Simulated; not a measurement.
# Barriers and T(E) in SiC/AlN/ZrN, part 5 of 5

Wanted: barrier heights, local density of states and T(E) for SiC/AlN/ZrN. The semiconductor is SiC zinc blende(111), undoped, with its far face capped by hydrogen, and the metal is ZrN rock salt(111), with AlN zinc blende(111) between them (whole bilayers). After relaxation the nearest pair at the metal is Zr–Al at 3.25 Å, at a slant. The common net has a side of 3.097 Å, which strains the semiconductor by +0.0 %, the layer between by -0.5 % and the metal by -4.8 %, against typed lattice constants near PBE's. The first steps treat the bulk crystals alone.

PBE DFT, plane waves, PAW files (the session's first sound run).

So far, transmission at the Fermi level (a spin, zone mean): step 5 (T(E) from the semiconductor into the metal, atomic planes …) 0.00115; step 6 (34 atoms, atomic planes in the barrier 6, gap between the …) 3.2e-4. Also channels of the lower lead: step 5 0.0278.

**9. A repeat with changed settings**

This step: PBE DFT, plane waves, PAW files; ballistic transmission by layer matching between semi-infinite leads; changed: scf.mixing.algorithm = "msr1", scf.mixing.beta = 0.1, scf.mixing.ndim = 16.

System of this step: SiC/AlN/ZrN. The cell holds 32 atoms: 7 C, 7 Si, 8 N, 2 Al, 7 Zr and 1 H. Its edges and angles: a = 3.097 Å, b = 3.097 Å, c = 55.217 Å, α = 90.0°, β = 90.0°, γ = 120.0°. Regions: left electrode, 14 atoms (7 C and 7 Si); barrier, 4 atoms (2 N and 2 Al); right electrode, 13 atoms (7 Zr and 6 N). Vacuum lies along c.

This run repeats an earlier one, its twin (the mis run, 4 atomic planes between the electrodes), with three settings changed (scf.mixing.algorithm, scf.mixing.beta, scf.mixing.ndim; files written aside). It is meant to test whether the numerical route changes the result or only the time. Where the input is shown as a difference, that is against the step before, not the twin.

Input file input.yaml:

```yaml
crystal:
  lattice:
    - [3.097, 0.0, 0.0]
    - [-1.5485, 2.6820806755, 0.0]
    - [0.0, 0.0, 55.2173525128]
  atoms:
    - { symbol: C, position: [0.66666667, 0.33333333, 0.1466930164] }
    - { symbol: Si, position: [0.0, 0.0, 0.1581406739] }
    - { symbol: C, position: [0.0, 0.0, 0.1924879037] }
    - { symbol: Si, position: [0.33333333, 0.66666667, 0.2039355611] }
    - { symbol: C, position: [0.33333333, 0.66666667, 0.2382827909] }
    - { symbol: Si, position: [0.66666667, 0.33333333, 0.2497304483] }
    - { symbol: C, position: [0.66666667, 0.33333333, 0.2840776781] }
    - { symbol: Si, position: [0.0, 0.0, 0.2955253355] }
    - { symbol: C, position: [0.0, 0.0, 0.3298725653] }
    - { symbol: Si, position: [0.33333333, 0.66666667, 0.3413202227] }
    - { symbol: C, position: [0.33333333, 0.66666667, 0.3756674525] }
    - { symbol: Si, position: [0.66666667, 0.33333333, 0.38711511] }
    - { symbol: C, position: [0.66666667, 0.33333333, 0.4216830005] }
    - { symbol: Si, position: [0.0, 0.0, 0.4325478958] }
    - { symbol: "N", position: [0.0, 0.0, 0.4651067276] }
    - { symbol: Al, position: [0.33333333, 0.66666667, 0.4778313501] }
    - { symbol: "N", position: [0.33333333, 0.66666667, 0.5113676013] }
    - { symbol: Al, position: [0.66666667, 0.33333333, 0.5250415077] }
    - { symbol: Zr, position: [0.0, 0.0, 0.5742115886] }
    - { symbol: "N", position: [0.33333333, 0.66666667, 0.5991461164] }
    - { symbol: Zr, position: [0.66666667, 0.33333333, 0.6235439575] }
    - { symbol: "N", position: [0.0, 0.0, 0.6485123875] }
    - { symbol: Zr, position: [0.33333333, 0.66666667, 0.6734808175] }
    - { symbol: "N", position: [0.66666667, 0.33333333, 0.6984492475] }
    - { symbol: Zr, position: [0.0, 0.0, 0.7234176774] }
    - { symbol: "N", position: [0.33333333, 0.66666667, 0.7483861074] }
    - { symbol: Zr, position: [0.66666667, 0.33333333, 0.7733545374] }
    - { symbol: "N", position: [0.0, 0.0, 0.7983229674] }
    - { symbol: Zr, position: [0.33333333, 0.66666667, 0.8232913974] }
    - { symbol: "N", position: [0.66666667, 0.33333333, 0.8482598274] }
    - { symbol: Zr, position: [0.0, 0.0, 0.8732282574] }
    - { symbol: H, position: [0.66666667, 0.33333333, 0.1267717426] }
kpoints:
  mp_grid: { grid: [12, 12, 1] }
scf:
  occupations: { method: fermi_dirac, width: 0.1 }
  max_iter: 150
  mixing: { algorithm: msr1, beta: 0.1, ndim: 16 }
hamiltonian:
  xc: pbe
efield:
  axis: 3
  dipole_correction: true
output:
  transmission:
    kmesh: [18, 18]
    e_range: [-2.5, 2.5]
    de: 0.05
    leads: [[5, 7], [24, 26]]
  dos: { projected: true, e_range: [-6, 5], de: 0.05 }
  write_potential: true
  write_density: true
  volumetric_format: npy
```

Launch:

```sh
dft run input.yaml --threads 4 --pin off --max-ram 16384MiB --backend cpu --events-out ev --progress --plain --runs-dir out
```

Numbers of over 12 decimals in the logs are rounded to 6 here.

The program printed:

```text
[...]
Crystal: 32 atoms, lattice volume = 458.658 Å³
Basis set: ecut = 420 eV, 8909 PW (Γ)
Bands: 126, of which v1, the nominal top of the filled ones, is band 94 counted from 1 (93 counted from 0)
Symmetry: 6 space group operations
[...]
k-points: 19 of 144 (time reversal used)
[...]
SCF iter   1: F=—  HF=-39684.174835 eV  |F-HF|=—  |Δ(HF+E_count)|=         —  Δρ=1.02e-2  dr2=4.31e1  ethr=1.77e-3  p=-0.078 e·Å  D=-3.09e-2 V/Å  ΔV_dip=1.71 eV  dr2_dipole=9.84e-4  V_vac-E_F(+/−)=5.36/3.72 eV  ⟨swp⟩=9.0  Hψ=12498  notcnv=0  defer=125
[...]
SCF iter  19: F=-39683.592224 eV  HF=-39683.592224 eV  |F-HF|=1.98e-8  |Δ(HF+E_count)|=   4.66e-9  Δρ=2.75e-7  dr2=9.13e-9  ethr=5.35e-11  p=-0.080 e·Å  D=-3.14e-2 V/Å  ΔV_dip=1.73 eV  dr2_dipole=1.12e-8  V_vac-E_F(+/−)=4.46/2.75 eV  ⟨swp⟩=20.0  Hψ=9678  notcnv=0
[...]
SCF 1 converged in 19 iterations: F = -39683.592224 eV  dr2 = 9.13e-9
[...]
transmission: 168 of 1665 steps passed
transmission: 334 of 1665 steps passed
[...]
transmission: 1665 of 1665 steps passed
[...]
SCF converged after 19 iterations
Free energy (F): -39683.592224 eV
[...]
Internal energy: -39683.381149 eV  (E = F + TS)
E sigma→0 (E₀):  -39683.486686 eV
Entropy (-TS):   -0.211075 eV (-6.596 meV/atom)
Fermi energy:    9.889343 eV
Dipole field:    D = -0.031320 V/Å  (p = -0.079386 e·Å, saw-weighted, corrected)
Work function:   Φ+ = 4.4605 eV (in doubt: plateau slope 1.6e-1 eV/Å)   Φ− = 2.7561 eV
[...]
--- Band table (eV; the first three rows and the last of 19) ---
  k-point 0: bands = [... 90 lower, 8.9059, 9.3273, 9.7380, 9.9480, 9.9480, 10.3094, 10.3094, 10.3631, ... 28 higher]
  k-point 1: bands = [... 90 lower, 8.9671, 9.2976, 9.5509, 9.9047, 10.1318, 10.1348, 10.4254, 10.4669, ... 28 higher]
  k-point 2: bands = [... 90 lower, 8.6713, 9.0381, 9.4323, 9.7479, 10.0728, 10.4548, 10.6363, 10.6782, ... 28 higher]
  k-point 18: bands = [... 90 lower, 9.7168, 9.8639, 10.9079, 10.9393, 10.9476, 11.0376, 11.1634, 11.4931, ... 28 higher]
--- Transmission ---
  basis      : 73 plane waves across, 45 finite elements along
  points     : 37, standing for a mesh of 18 x 18
[...]
channels       : 2.777778e-2 a spin
[...]
slowest decay  : 0.0759 /Å at (0.4444, 0.0556)
[...]
channels       : 1.148148e0 a spin
[...]
slowest decay  : 0.0690 /Å at (0.2778, 0.2778)
  junction   : crystal 0 to crystal 1, 16.95 to 39.77 Å
    transmission   : 1.145841e-3 a spin
[...]
```

It took 2.7 min on 4 threads of Arm Neoverse V2, shared host; peak memory 2.3 GiB; 10 min of CPU time.

Numbers from this step:

```yaml
free_energy: -39683.5922 eV
fermi_energy: 9.889 eV
transmission_at_the_fermi_level_a_spin_zone_mean: 0.001146
potential_step_in_the_lower_lead: 105.3 meV
potential_step_in_the_upper_lead: 40.4 meV
```

One spin. Table of transmission, zone mean by energy, zero at the Fermi level:

```tsv
energy (eV)	transmission, zone mean
-2.50	2.8e-4
-2.35	4.5e-4
-2.25	2.7e-4
-2.10	0.00668
-1.95	0.00114
-1.80	0
-1.70	0
-1.55	0
-1.40	0
-1.30	0
-1.15	0
-1.00	0
-0.90	0
-0.75	0
-0.60	0
-0.45	0
-0.35	0
-0.20	0
-0.05	6.0e-4
0.00	0.00115
0.05	0.00150
0.20	0.00690
0.35	0.0185
0.45	0.0340
0.60	0.0591
0.65	0.0680
0.75	0.0575
0.80	0.0728
0.90	0.0505
0.95	0.0722
1.00	0.0646
1.15	0.0367
1.30	0.0366
1.40	0.0355
1.55	0.0533
1.70	0.0631
1.80	0.0572
1.85	0.0732
1.95	0.0604
2.10	0.0641
2.25	0.0704
2.35	0.0872
2.45	0.126
2.50	0.109
```

One spin. The open channels, zone mean by energy, zero at the Fermi level:

```tsv
energy (eV)	lower lead	upper lead
-2.400	0.824	0.231
-2.200	0.620	0.287
-2.000	0.435	0.417
-1.800	0.287	0.417
-1.600	0.120	0.565
-1.400	0	0.620
-1.200	0	0.698
-1.000	0	0.772
-0.800	0	0.957
-0.600	0	0.994
-0.400	0	1.01
-0.200	0	1.09
0.000	0.0278	1.15
0.200	0.0648	1.35
0.400	0.120	1.48
0.600	0.176	1.52
0.800	0.213	1.57
1.000	0.306	1.59
1.200	0.343	1.5
1.400	0.361	1.65
1.600	0.472	1.69
1.800	0.565	1.69
2.000	0.602	1.77
2.200	0.639	1.92
2.400	0.843	1.87
```

Transmission over k1 and k2. At 0.0000 eV from the Fermi level.

Values, 12 rows by 16 columns, each cell a mean:
```
0.0018 0.0127 0.0000 0.0000 0.0000 0.0000 0.0000 0.0000 0.0145 0.0000 0.0000 0.0000 0.0000 0.0000 0.0000 0.0000
0.0000 0.0000 0.0000 0.0000 0.0000 0.0000 0.0000 0.0000 0.0000 0.0000 0.0000 0.0000 0.0000 0.0000 0.0000 0.0000
0.0000 0.0000 0.0000 0.0000 0.0000 0.0000 0.0000 0.0000 0.0000 0.0000 0.0000 0.0000 0.0000 0.0000 0.0000 0.0000
0.0000 0.0000 0.0000 0.0000 0.0000 0.0000 0.0000 0.0000 0.0000 0.0000 0.0000 0.0000 0.0000 0.0000 0.0000 0.0000
0.0000 0.0000 0.0000 0.0000 0.0000 0.0000 0.0000 0.0000 0.0000 0.0000 0.0000 0.0000 0.0000 0.0000 0.0000 0.0000
0.0461 0.0127 0.0000 0.0000 0.0000 0.0000 0.0000 0.0000 0.0000 0.0000 0.0000 0.0000 0.0000 0.0000 0.0000 0.0145
0.0000 0.0000 0.0000 0.0000 0.0000 0.0000 0.0000 0.0000 0.0000 0.0000 0.0000 0.0000 0.0000 0.0000 0.0000 0.0000
0.0000 0.0000 0.0000 0.0000 0.0000 0.0000 0.0000 0.0000 0.0000 0.0000 0.0000 0.0000 0.0000 0.0000 0.0000 0.0000
0.0000 0.0000 0.0000 0.0000 0.0000 0.0000 0.0000 0.0000 0.0000 0.0000 0.0000 0.0000 0.0000 0.0000 0.0000 0.0000
0.0000 0.0000 0.0000 0.0000 0.0000 0.0000 0.0000 0.0000 0.0000 0.0000 0.0000 0.0000 0.0000 0.0000 0.0000 0.0000
0.0000 0.0000 0.0000 0.0000 0.0000 0.0000 0.0000 0.0000 0.0073 0.0000 0.0000 0.0000 0.0000 0.0000 0.0000 0.0073
0.0443 0.0000 0.0000 0.0000 0.0000 0.0000 0.0000 0.0000 0.0515 0.0000 0.0000 0.0000 0.0000 0.0000 0.0000 0.0073
```
Columns: k1 (b1) from -0.5 to 0.444; rows upwards: k2 (b2) from -0.5 to 0.444.

Projected DOS an atom over height of the atomic layer and energy from the Fermi level. Layers: H C Si C Si C Si C Si C Si C Si C Si N Al N Al Zr N Zr N Zr N Zr N Zr N Zr N Zr; projections on atoms miss part of the total, and the computed bands can run out at the top of the range; a column is the mean of 2 neighbouring layers, the last of those left over.

Ten even steps from '_' (0.00 states/eV) to '@' (1.54 states/eV), each cell a mean:
```
__..______________==--==--==::::
__..............__--++++****++--
..::::....::::::..--++++++++++**
....::::::::..::::++====--====++
__..____......::..==============
____....__________::--------==++
__________......__::------------
__________________::--::::::----
__________________==..::::::::--
__________________--::..::::..**
__________________::..::......++
__________________==..........==
__________________++......__..--
..______________..--..______....
....::::....______..____________
::--------::..__::______________
::------------..--____......____
::==----------::--..::::::::::::
::------------====::============
..::----------====::@@@@@@@@@@%%
::::::::::::--==::::%%**##**####
::::::::::::::--::::++==========
```
Columns: height of the atomic layer (Å) from 7.55 to 47.5 (not evenly spaced); rows upwards: energy from the Fermi level (eV) from -6 to 5.

The mean transmission between -2.50 and +2.50 eV is 0.0260 against 0.0260 in the twin: no change within 1 %. At one or more of this run's solves the program warned of density in the dipole ramp over its bound, where dipole, forces and levels can be off.

**10. Summary of results**

| Item | Value |
| --- | --- |
| valence edge of the semiconductor lead against the Fermi level, 4 planes | -1.55 eV |
| conduction edge of the semiconductor lead against the Fermi level, 4 planes | -0.10 eV |
| valence edge of the semiconductor lead against the Fermi level, 6 planes | -1.55 eV |
| conduction edge of the semiconductor lead against the Fermi level, 6 planes | -0.15 eV |
| valence edge of the semiconductor lead against the Fermi level, 8 planes | -1.55 eV |
| conduction edge of the semiconductor lead against the Fermi level, 8 planes | -0.10 eV |

The metal's Fermi level lies at the conduction edge of the semiconductor (edges at -1.55 and -0.10 eV), so no Schottky barrier is left for electrons in the semiconductor, and the layer between limits the current. The edges are read from the typed mesh and energy grid, to 0.05 eV at best; the semiconductor's potential still steps by 105 meV a period, so they depend on where the lead is cut. Adding 4 atomic planes to the layer under the metal moves the conduction edge by +0.00 eV, about one grid step or less. The semiconductor is undoped and only a few nanometres thick, with its far face capped by hydrogen. A semilocal functional narrows gaps, and the two barriers add up to the gap, so their sum is too small. No spin-orbit coupling, phonons, disorder or image charges enter; the interfaces are ordered, one cell wide and lattice-matched by strain. Semilocal gaps are too small, which can bring a band edge of the barrier nearer to the Fermi level than it is.

[Logs are printed without paths, hosts, clocks, repeated set-up lines and the standing remarks that a program may print on its own settings, such as how far it seeks lower states.]

[Hosts, paths, dates, database ids (printed as entryN), source tags and the programs' standing remarks are cut or masked in the printed files.]
